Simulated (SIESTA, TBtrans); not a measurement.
## Transport through 17 atomic layers of CdS(001), S-terminated, between Ag(100) leads (relaxed at zero bias, lead layers held)

Aim: how much does the transmission of 17 atomic layers of CdS(001), S-terminated, between Ag(100) leads (relaxed at zero bias, lead layers held) hang on the level of theory, and what does each level cost? The current runs along the third cell vector; the first and last atoms are layers of the leads.

Method: PBE, numerical atomic orbitals (DZP), PseudoDojo norm-conserving files converted to PSML; other levels are named step by step, in the first sound run; inputs show where later runs differ, in SIESTA 5.4.2 and TBtrans 5.4.2.

This is a report of a sequence of runs, with most program output left out.

## (1) Set-up

The cell holds 43 atoms: 26 Ag, 9 S and 8 Cd. Its edges and angles: a = 4.150 Å, b = 4.150 Å, c = 51.982 Å, α = 90.0°, β = 90.0°, γ = 90.0°. Regions: left electrode layer, 8 atoms (8 Ag); scattering region, 27 atoms (10 Ag, 9 S and 8 Cd); right electrode layer, 8 atoms (8 Ag). The structure's axis is c.

## (2) Relaxing the channel

The cell was put together by a script, and a conductance hangs on how the channel binds, so the channel relaxes first, in a cell of fixed length. The input lists the atoms that are held; the electrode layers are among them, since they must match the electrode run.

RELAX.fdf reads:

```
SystemLabel RELAX
NumberOfAtoms 43
NumberOfSpecies 3
%block ChemicalSpeciesLabel
  1 47 Ag
  2 16 S
  3 48 Cd
%endblock ChemicalSpeciesLabel
LatticeConstant 1.0 Ang
%block LatticeVectors
  4.150000 0.000000 0.000000
  0.000000 4.150000 0.000000
  0.000000 0.000000 51.982097
%endblock LatticeVectors
AtomicCoordinatesFormat Ang
%block AtomicCoordinatesAndAtomicSpecies
  0.000000 0.000000 1.037500 1
  2.075000 2.075000 1.037500 1
  2.075000 0.000000 3.112500 1
  0.000000 2.075000 3.112500 1
  0.000000 0.000000 5.187500 1
  2.075000 2.075000 5.187500 1
  2.075000 0.000000 7.262500 1
  0.000000 2.075000 7.262500 1
  0.000000 0.000000 9.337500 1
  2.075000 2.075000 9.337500 1
  2.075000 0.000000 11.412500 1
  0.000000 2.075000 11.412500 1
  0.000000 0.000000 12.945724 2
  2.075000 0.000000 14.446702 3
  2.075000 2.075000 15.947680 2
  0.000000 2.075000 17.448658 3
  0.000000 0.000000 18.949636 2
  2.075000 0.000000 20.450614 3
  2.075000 2.075000 21.951592 2
  0.000000 2.075000 23.452570 3
  0.000000 0.000000 24.953548 2
  2.075000 0.000000 26.454527 3
  2.075000 2.075000 27.955505 2
  0.000000 2.075000 29.456483 3
  0.000000 0.000000 30.957461 2
  2.075000 0.000000 32.458439 3
  2.075000 2.075000 33.959417 2
  0.000000 2.075000 35.460395 3
  0.000000 0.000000 36.961373 2
  2.075000 0.000000 38.494597 1
  0.000000 2.075000 38.494597 1
  0.000000 0.000000 40.569597 1
  2.075000 2.075000 40.569597 1
  2.075000 0.000000 42.644597 1
  0.000000 2.075000 42.644597 1
  0.000000 0.000000 44.719597 1
  2.075000 2.075000 44.719597 1
  2.075000 0.000000 46.794597 1
  0.000000 2.075000 46.794597 1
  0.000000 0.000000 48.869597 1
  2.075000 2.075000 48.869597 1
  2.075000 0.000000 50.944597 1
  0.000000 2.075000 50.944597 1
%endblock AtomicCoordinatesAndAtomicSpecies
XC.Functional GGA
XC.Authors PBE
PAO.BasisSize DZP
PAO.EnergyShift 0.01 Ry
PAO.SplitNorm 0.15
Mesh.Cutoff 200 Ry
ElectronicTemperature 1200 K
Spin non-polarized
MaxSCFIterations 100
SCF.MustConverge false
SCF.DM.Tolerance 0.001
SCF.H.Tolerance 0.01 eV
SCF.Mixer.Method Pulay
SCF.Mixer.Weight 0.1
SCF.Mixer.History 8
WriteMullikenPop 1
%block kgrid.MonkhorstPack
  3 0 0 0.0
  0 3 0 0.0
  0 0 1 0.0
%endblock kgrid.MonkhorstPack
MD.TypeOfRun Broyden
MD.Steps 14
MD.MaxForceTol 0.1 eV/Ang
MD.MaxDispl 0.15 Ang
Geometry.Must.Converge false
WriteForces true
WriteMDXmol true
%block Geometry.Constraints
  atom [1 -- 8]
  atom [36 -- 43]
%endblock Geometry.Constraints
```

Command:

```bash
> OMP_NUM_THREADS=1 mpirun -n 4 siesta RELAX.fdf > relax.out
```

Run time: 6.9 min. Hardware: 4 MPI ranks of Arm Neoverse V1, shared host; peak memory 1.1 GiB.

The steps of the relaxation:

```tsv
step	energy less that of the first step (eV)
1	0.0000
2	-0.0650
3	-0.2282
4	-0.2601
5	-0.2850
```

The atoms that moved most (Å):

```tsv
atom	dx	dy	dz	length
Ag31	0.000	0.000	0.159	0.159
Ag11	0.000	0.000	-0.158	0.158
Cd14	0.000	0.000	0.126	0.126
Cd28	0.000	0.000	-0.126	0.126
S13	0.000	0.000	0.124	0.124
S29	0.000	0.000	-0.123	0.123
S27	0.000	0.000	-0.067	0.067
S15	0.000	0.000	0.067	0.067
```

Numbers from this step:

```yaml
free_energy: -150509.6393 eV
fermi_energy: -2.597 eV
orbitals: 763
largest_force_component_on_a_free_atom: 0.09691 eV/Å
geometry_steps: 6
```

The path lists 5 of the run's 6 geometries; the energy of the last one is missing from the table. From the first geometry to the last the energy changes by -0.302 eV.

## (3) The electrode

This step: PBE, numerical atomic orbitals (DZP), PseudoDojo norm-conserving files converted to PSML; periodic bulk run (SIESTA 5.4.2).

System of this step: principal layer of the lead. The cell holds 8 atoms: 8 Ag. Cell: a = 4.150 Å, b = 4.150 Å, c = 8.300 Å, α = 90.0°, β = 90.0°, γ = 90.0°. The structure's axis is c.

First the electrode alone: a periodic run of one principal layer, saved for the self-energies. Its Fermi level is the reference for all that follows.

ELEC.fdf reads:

```
SystemLabel ELEC
NumberOfAtoms 8
NumberOfSpecies 3
%block ChemicalSpeciesLabel
  1 47 Ag
  2 16 S
  3 48 Cd
%endblock ChemicalSpeciesLabel
LatticeConstant 1.0 Ang
%block LatticeVectors
  4.150000 0.000000 0.000000
  0.000000 4.150000 0.000000
  0.000000 0.000000 8.300000
%endblock LatticeVectors
AtomicCoordinatesFormat Ang
%block AtomicCoordinatesAndAtomicSpecies
  0.000000 0.000000 1.037500 1
  2.075000 2.075000 1.037500 1
  2.075000 0.000000 3.112500 1
  0.000000 2.075000 3.112500 1
  0.000000 0.000000 5.187500 1
  2.075000 2.075000 5.187500 1
  2.075000 0.000000 7.262500 1
  0.000000 2.075000 7.262500 1
%endblock AtomicCoordinatesAndAtomicSpecies
XC.Functional GGA
XC.Authors PBE
PAO.BasisSize DZP
PAO.EnergyShift 0.01 Ry
PAO.SplitNorm 0.15
Mesh.Cutoff 300 Ry
ElectronicTemperature 300 K
Spin non-polarized
MaxSCFIterations 200
SCF.MustConverge true
SCF.DM.Tolerance 0.0001
SCF.H.Tolerance 0.001 eV
SCF.Mixer.Method Pulay
SCF.Mixer.Weight 0.05
SCF.Mixer.History 10
WriteMullikenPop 1
%block kgrid.MonkhorstPack
  6 0 0 0.0
  0 6 0 0.0
  0 0 12 0.0
%endblock kgrid.MonkhorstPack
Diag.ParallelOverK true
TS.HS.Save true
TS.DE.Save true
```

Command:

```bash
> OMP_NUM_THREADS=1 mpirun -n 4 siesta ELEC.fdf > periodic.lead.out
```

It took 26 s on 4 MPI ranks; peak memory 0.82 GiB.

This step gave:

| Property | Result |
| --- | --- |
| free energy | -33737.1020 eV |
| Fermi energy | -2.106 eV |
| orbitals | 152 |
| largest coupling past the next principal layer | 0 eV |

SIESTA lists orbital radii in bohr. The longest on the lead's atoms, 6.90 bohr, is 3.65 Å, so two such orbitals overlap up to 7.30 Å; the nearest atoms of layers two apart are 10.58 Å apart. The projectors of the pseudopotentials let the Hamiltonian reach a little farther than the overlap.

A principal layer may touch only the next one. The stored Hamiltonian has no element past the next layer.

## (4) The junction at zero bias, case PBE, DZP, periodic

This step: PBE, numerical atomic orbitals (DZP), PseudoDojo norm-conserving files converted to PSML; periodic run of the junction (SIESTA 5.4.2).

System of this step: 17 atomic layers of CdS(001), S-terminated, between Ag(100) leads as built, then relaxed. The cell holds 43 atoms: 26 Ag, 9 S and 8 Cd. Its edges and angles: a = 4.150 Å, b = 4.150 Å, c = 51.982 Å, α = 90.0°, β = 90.0°, γ = 90.0°. Regions: left electrode layer, 8 atoms (8 Ag); scattering region, 27 atoms (10 Ag, 9 S and 8 Cd); right electrode layer, 8 atoms (8 Ag). The structure's axis is c.

The junction runs as a periodic cell, and its Hamiltonian is saved for the transmission.

DEV.fdf reads:

```
SystemLabel DEV
NumberOfAtoms 43
NumberOfSpecies 3
%block ChemicalSpeciesLabel
  1 47 Ag
  2 16 S
  3 48 Cd
%endblock ChemicalSpeciesLabel
LatticeConstant 1.0 Ang
%block LatticeVectors
  4.150000 0.000000 0.000000
  0.000000 4.150000 0.000000
  0.000000 0.000000 51.982097
%endblock LatticeVectors
AtomicCoordinatesFormat Ang
%block AtomicCoordinatesAndAtomicSpecies
  0.000000 0.000000 1.037500 1
  2.075000 2.075000 1.037500 1
  2.075000 0.000000 3.112500 1
  0.000000 2.075000 3.112500 1
  0.000000 0.000000 5.187500 1
  2.075000 2.075000 5.187500 1
  2.075000 0.000000 7.262500 1
  0.000000 2.075000 7.262500 1
  -0.000000 -0.000000 9.278197 1
  2.075000 2.075000 9.293251 1
  2.075000 -0.000000 11.254300 1
  -0.000000 2.075000 11.459273 1
  -0.000000 0.000000 13.069977 2
  2.075000 -0.000000 14.573148 3
  2.075000 2.075000 16.014319 2
  0.000000 2.075000 17.484110 3
  0.000000 0.000000 18.956069 2
  2.075000 0.000000 20.453951 3
  2.075000 2.075000 21.951138 2
  0.000000 2.075000 23.453730 3
  -0.000000 0.000000 24.954233 2
  2.075000 -0.000000 26.454117 3
  2.075000 2.075000 27.957332 2
  0.000000 2.075000 29.453717 3
  -0.000000 0.000000 30.952995 2
  2.075000 0.000000 32.423557 3
  2.075000 2.075000 33.892728 2
  0.000000 2.075000 35.333994 3
  0.000000 0.000000 36.838393 2
  2.075000 0.000000 38.447643 1
  0.000000 2.075000 38.653216 1
  -0.000000 0.000000 40.633334 1
  2.075000 2.075000 40.618292 1
  2.075000 0.000000 42.665711 1
  -0.000000 2.075000 42.665033 1
  0.000000 0.000000 44.719597 1
  2.075000 2.075000 44.719597 1
  2.075000 0.000000 46.794597 1
  0.000000 2.075000 46.794597 1
  0.000000 0.000000 48.869597 1
  2.075000 2.075000 48.869597 1
  2.075000 0.000000 50.944597 1
  0.000000 2.075000 50.944597 1
%endblock AtomicCoordinatesAndAtomicSpecies
XC.Functional GGA
XC.Authors PBE
PAO.BasisSize DZP
PAO.EnergyShift 0.01 Ry
PAO.SplitNorm 0.15
Mesh.Cutoff 300 Ry
ElectronicTemperature 300 K
Spin non-polarized
MaxSCFIterations 200
SCF.MustConverge true
SCF.DM.Tolerance 0.0001
SCF.H.Tolerance 0.001 eV
SCF.Mixer.Method Pulay
SCF.Mixer.Weight 0.05
SCF.Mixer.History 10
WriteMullikenPop 1
%block kgrid.MonkhorstPack
  6 0 0 0.0
  0 6 0 0.0
  0 0 2 0.0
%endblock kgrid.MonkhorstPack
%block TS.Elecs
  Left
  Right
%endblock TS.Elecs
%block TS.Elec.Left
  HS ELEC.TSHS
  DM-init bulk
  chemical-potential Left
  semi-inf-direction -A3
  electrode-position 1
  bulk true
  Eta 0.0001 eV
  Out-of-core true
  tbt.Out-of-core false
%endblock TS.Elec.Left
%block TS.Elec.Right
  HS ELEC.TSHS
  DM-init bulk
  chemical-potential Right
  semi-inf-direction +A3
  electrode-position end -1
  bulk true
  Eta 0.0001 eV
  Out-of-core true
  tbt.Out-of-core false
%endblock TS.Elec.Right
%block TS.ChemPots
  Left
  Right
%endblock TS.ChemPots
%block TS.ChemPot.Left
  mu V/2
  contour.eq
    begin
      C-Left
      T-Left
    end
%endblock TS.ChemPot.Left
%block TS.Contour.C-Left
  part circle
  from -130.0 eV + V/2 to -10 kT + V/2
  points 40
  method g-legendre
%endblock TS.Contour.C-Left
%block TS.Contour.T-Left
  part tail
  from prev to inf
  points 10
  method g-fermi
%endblock TS.Contour.T-Left
%block TS.ChemPot.Right
  mu -V/2
  contour.eq
    begin
      C-Right
      T-Right
    end
%endblock TS.ChemPot.Right
%block TS.Contour.C-Right
  part circle
  from -130.0 eV - V/2 to -10 kT - V/2
  points 40
  method g-legendre
%endblock TS.Contour.C-Right
%block TS.Contour.T-Right
  part tail
  from prev to inf
  points 10
  method g-fermi
%endblock TS.Contour.T-Right
TS.Elecs.Neglect.Principal true
TS.Contours.Eq.Pole 2.5 eV
%block TS.Contours.nEq
  neq
%endblock TS.Contours.nEq
%block TS.Contour.nEq.neq
  part line
  from -|V|/2 - 5 kT to |V|/2 + 5 kT
  delta 0.02 eV
  method mid-rule
%endblock TS.Contour.nEq.neq
Diag.ParallelOverK true
SaveElectrostaticPotential true
DM.UseSaveDM true
SolutionMethod diagon
TS.HS.Save true
```

Command:

```bash
> OMP_NUM_THREADS=1 mpirun -n 4 siesta DEV.fdf > periodic.scf0.out
```

Wall time 11 min (4 MPI ranks); peak memory 1.5 GiB.

This step gave:

| Property | Result |
| --- | --- |
| free energy | -150511.2373 eV |
| Fermi energy | -2.584 eV |
| orbitals | 763 |
| lead step | -0.02335 eV |

This run is periodic; the leads' self-energies come in only at the next step. Counted from each run's Fermi level, the end layer's on-site energies lie 0.023 eV from those of the bulk electrode, a small step on average.

## (5) T(E) at 0 V, case PBE, DZP, periodic

This step: PBE, numerical atomic orbitals (DZP), PseudoDojo norm-conserving files converted to PSML; Hamiltonian of the periodic cell between leads' self-energies (TBtrans 5.4.2).

T(E) comes from the Green function of the saved Hamiltonian with both leads attached, energy by energy.

TBT.fdf reads:

```
TS.Voltage 0 eV
TBT.HS DEV.TSHS
%block TBT.k
  12 0 0 0.0
  0 12 0 0.0
  0 0 1 0.0
%endblock TBT.k
%block TBT.Contour.line
  from -1.02 eV to 1.02 eV
  delta 0.04 eV
  method mid-rule
%endblock TBT.Contour.line
TBT.T.Bulk true
TBT.DOS.Gf true
TBT.T.Eig 0
TBT.Elecs.Eta 0.0001 eV
%include DEV.fdf
```

Command:

```bash
> OMP_NUM_THREADS=1 mpirun -n 4 tbtrans TBT.fdf > periodic.tbt0.out
```

Run time: 6.2 min. Hardware: 4 MPI ranks; peak memory 0.23 GiB.

Numbers from this step:

- transmission at the Fermi level: 5.56e-4
- open channels of the lead: 1.840
- conductance: 6.19e-4 G₀
- conductance per area: 2.78e11 S/m²
- thermopower: -64.94 μV/K

One spin. Table of transmission by energy, zero at the Fermi level:

energy (eV), log10 transmission and a bar from the least value:
```
   -1.000       -3.6 #####
   -0.960       -3.6 ####
   -0.880       -3.8 ###
   -0.840       -3.8 ##
   -0.800       -3.9 ##
   -0.720       -4.0 #
   -0.680       -4.0 
   -0.640       -4.0 
   -0.560       -4.0 
   -0.520       -4.0 
   -0.440       -4.0 
   -0.400       -4.0 #
   -0.360       -4.0 #
   -0.280       -3.9 ##
   -0.240       -3.8 ##
   -0.200       -3.7 ###
   -0.120       -3.6 #####
   -0.080       -3.5 ######
   -0.040       -3.4 #######
    0.000       -3.3 ########
    0.040       -3.1 ##########
    0.080       -2.9 ############
    0.120       -2.8 ##############
    0.200       -2.4 ##################
    0.240       -2.2 ####################
    0.280       -2.1 ####################
    0.360       -2.2 ####################
    0.400       -2.2 ####################
    0.440       -2.0 ######################
    0.520       -1.5 ###########################
    0.560       -1.6 ##########################
    0.640       -1.8 ########################
    0.680       -1.8 ########################
    0.720       -1.6 ###########################
    0.760       -1.4 ############################
    0.800       -1.6 ###########################
    0.840       -1.6 ##########################
    0.880       -1.6 ###########################
    0.960       -1.4 ############################
    1.000       -1.2 ##############################
```

At the mean Fermi level; k in fractions of b1, b2. Transmission by k, the first 40 of 74 rows:

```tsv
k1	k2	weight	t
-0.4167	0	0.01389	2.08e-6
-0.3333	0	0.01389	1.82e-6
-0.25	0	0.01389	1.74e-6
-0.1667	0	0.01389	1.44e-6
-0.08333	0	0.01389	0.00166
0	0	0.006944	0.07327
0.5	0	0.006944	1.77e-6
-0.4167	0.08333	0.01389	3.39e-7
-0.3333	0.08333	0.01389	3.02e-7
-0.25	0.08333	0.01389	3.69e-7
-0.1667	0.08333	0.01389	1.04e-7
-0.08333	0.08333	0.01389	2.98e-5
0	0.08333	0.01389	0.001662
0.08333	0.08333	0.01389	2.98e-5
0.1667	0.08333	0.01389	1.04e-7
0.25	0.08333	0.01389	3.69e-7
0.3333	0.08333	0.01389	3.02e-7
0.4167	0.08333	0.01389	3.39e-7
0.5	0.08333	0.01389	2.91e-7
-0.4167	0.1667	0.01389	3.20e-10
-0.3333	0.1667	0.01389	1.53e-9
-0.25	0.1667	0.01389	3.67e-9
-0.1667	0.1667	0.01389	1.65e-8
-0.08333	0.1667	0.01389	1.05e-7
0	0.1667	0.01389	1.45e-6
0.08333	0.1667	0.01389	1.05e-7
0.1667	0.1667	0.01389	1.65e-8
0.25	0.1667	0.01389	3.67e-9
0.3333	0.1667	0.01389	1.53e-9
0.4167	0.1667	0.01389	3.20e-10
0.5	0.1667	0.01389	6.75e-11
-0.4167	0.25	0.01389	4.95e-11
-0.3333	0.25	0.01389	1.29e-10
-0.25	0.25	0.01389	2.44e-10
-0.1667	0.25	0.01389	3.63e-9
-0.08333	0.25	0.01389	3.61e-7
0	0.25	0.01389	1.72e-6
0.08333	0.25	0.01389	3.61e-7
0.1667	0.25	0.01389	3.63e-9
0.25	0.25	0.01389	2.44e-10
```

Mulliken DOS an atom, one spin over height of the atomic layer and energy from the Fermi level.

log10 of the mean of each cell in states/eV. Values, 12 rows by 16 columns:
```
-0.9 -1.1 -1.3 -1.7 -1.8 -1.8 -1.9 -1.9 -1.9 -1.8 -1.9 -1.7 -1.4 -1.2 -1.0 -0.9
-0.9 -1.1 -1.4 -1.8 -1.9 -1.8 -1.8 -1.9 -1.8 -1.8 -1.9 -1.8 -1.5 -1.2 -1.0 -0.9
-0.9 -1.1 -1.4 -1.8 -2.1 -2.0 -2.0 -2.1 -1.9 -2.0 -2.1 -1.9 -1.6 -1.2 -1.0 -0.9
-0.9 -1.1 -1.5 -1.9 -2.2 -2.1 -2.2 -2.3 -2.1 -2.2 -2.2 -1.9 -1.6 -1.2 -1.0 -0.9
-0.9 -1.1 -1.5 -2.0 -2.4 -2.5 -2.6 -2.7 -2.5 -2.6 -2.5 -2.1 -1.7 -1.2 -1.0 -0.9
-0.9 -1.1 -1.5 -2.0 -2.5 -2.8 -3.0 -3.1 -3.0 -2.9 -2.6 -2.1 -1.7 -1.2 -1.0 -0.9
-0.9 -1.1 -1.5 -2.0 -2.6 -3.0 -3.3 -3.5 -3.3 -3.1 -2.7 -2.1 -1.7 -1.1 -1.0 -0.9
-0.9 -1.1 -1.5 -2.0 -2.6 -3.1 -3.4 -3.6 -3.5 -3.2 -2.7 -2.1 -1.7 -1.1 -1.0 -0.9
-0.9 -1.1 -1.5 -1.9 -2.5 -3.1 -3.4 -3.6 -3.5 -3.2 -2.6 -2.1 -1.7 -1.1 -0.9 -0.8
-1.0 -1.0 -1.5 -1.9 -2.5 -3.0 -3.3 -3.5 -3.5 -3.2 -2.6 -2.1 -1.7 -1.1 -1.0 -0.9
-1.0 -1.0 -1.4 -1.8 -2.4 -3.0 -3.2 -3.4 -3.4 -3.1 -2.4 -2.0 -1.6 -1.0 -1.0 -1.0
-0.9 -0.5 -1.0 -1.6 -2.2 -2.8 -2.9 -3.1 -3.1 -2.8 -2.2 -1.8 -1.5 -0.4 -0.8 -1.0
```
Columns: height of the atomic layer (Å) from 9.29 to 42.7 (not evenly spaced); rows upwards: energy from the Fermi level (eV) from -1 to 1.

One spin. Table of open channels of the lead by energy, zero at the Fermi level:

energy (eV), open channels of the lead and a bar from the least value:
```
   -1.000       1.53 
   -0.960       1.56 ##
   -0.880       1.56 ##
   -0.840       1.62 ######
   -0.800       1.67 #########
   -0.720       1.67 #########
   -0.680       1.67 #########
   -0.640       1.67 #########
   -0.560       1.70 ###########
   -0.520       1.70 ###########
   -0.440       1.76 ###############
   -0.400       1.76 ###############
   -0.360       1.81 ###################
   -0.280       1.78 #################
   -0.240       1.78 #################
   -0.200       1.84 #####################
   -0.120       1.84 #####################
   -0.080       1.84 #####################
   -0.040       1.84 #####################
    0.000       1.84 #####################
    0.040       1.84 #####################
    0.080       1.84 #####################
    0.120       1.78 #################
    0.200       1.81 ###################
    0.240       1.87 ######################
    0.280       1.92 ##########################
    0.360       1.98 ##############################
    0.400       1.98 ##############################
    0.440       1.87 #######################
    0.520       1.92 ##########################
    0.560       1.92 ##########################
    0.640       1.92 ##########################
    0.680       1.92 ##########################
    0.720       1.92 ##########################
    0.800       1.98 ##############################
    0.840       1.98 ##############################
    0.880       1.98 ##############################
    0.960       1.92 ##########################
    1.000       1.92 ##########################
```

One spin; device region. Table of density of states, device by energy, zero at the Fermi level; read off at these points:

```tsv
energy (eV)	density of states, device (states/eV)
-1.000	1.64
-0.960	3.43
-0.920	3.38
-0.880	1.61
-0.800	1.35
-0.720	1.31
-0.640	1.29
-0.600	1.28
-0.520	1.38
-0.440	1.54
-0.360	1.48
-0.320	1.45
-0.240	1.36
-0.160	1.42
-0.120	1.42
-0.040	1.40
0.000	1.39
0.040	1.38
0.120	1.30
0.160	1.31
0.240	1.37
0.320	1.56
0.360	1.53
0.440	1.37
0.520	1.58
0.600	1.49
0.640	1.48
0.720	1.60
0.760	1.63
0.800	1.50
0.880	1.45
0.920	1.48
1.000	1.71
```

The conductance is 6.2e-4 G0. That is a thermal mean; T at the Fermi level itself gives 5.6e-4 G0. The thermopower is negative, since T(E) rises through the Fermi level. A single transverse k-point gives 91 % of T at the Fermi level, so the value hangs on the mesh. By hand: With G0 = 2e²/h = 77.48 µS, G = 6.2e-4 × 77.48 µS = 0.0479 µS, a resistance of 20.9 MΩ a cell. Mott's formula S = −(π²k²T/3e) d ln T/dE has the factor 7.33 µV/K × eV at 300 K; T(−0.05 eV) = 3.93e-4 and T(+0.05 eV) = 8.61e-4 give a slope of 7.86 per eV and S ≈ -57.6 µV/K, against -64.9 from the full integral. Per area that is a resistance of 3.59 Ω µm². The largest transmission lies at normal incidence, 0.073.

(Continued in part 2 of 2.)

[Logs are printed without paths, hosts, clocks, repeated set-up lines and the standing remarks that a program may print on its own settings, such as how far it seeks lower states.]

[Hosts, paths, dates, database ids (printed as entryN), source tags and the programs' standing remarks are cut or masked in the printed files.]
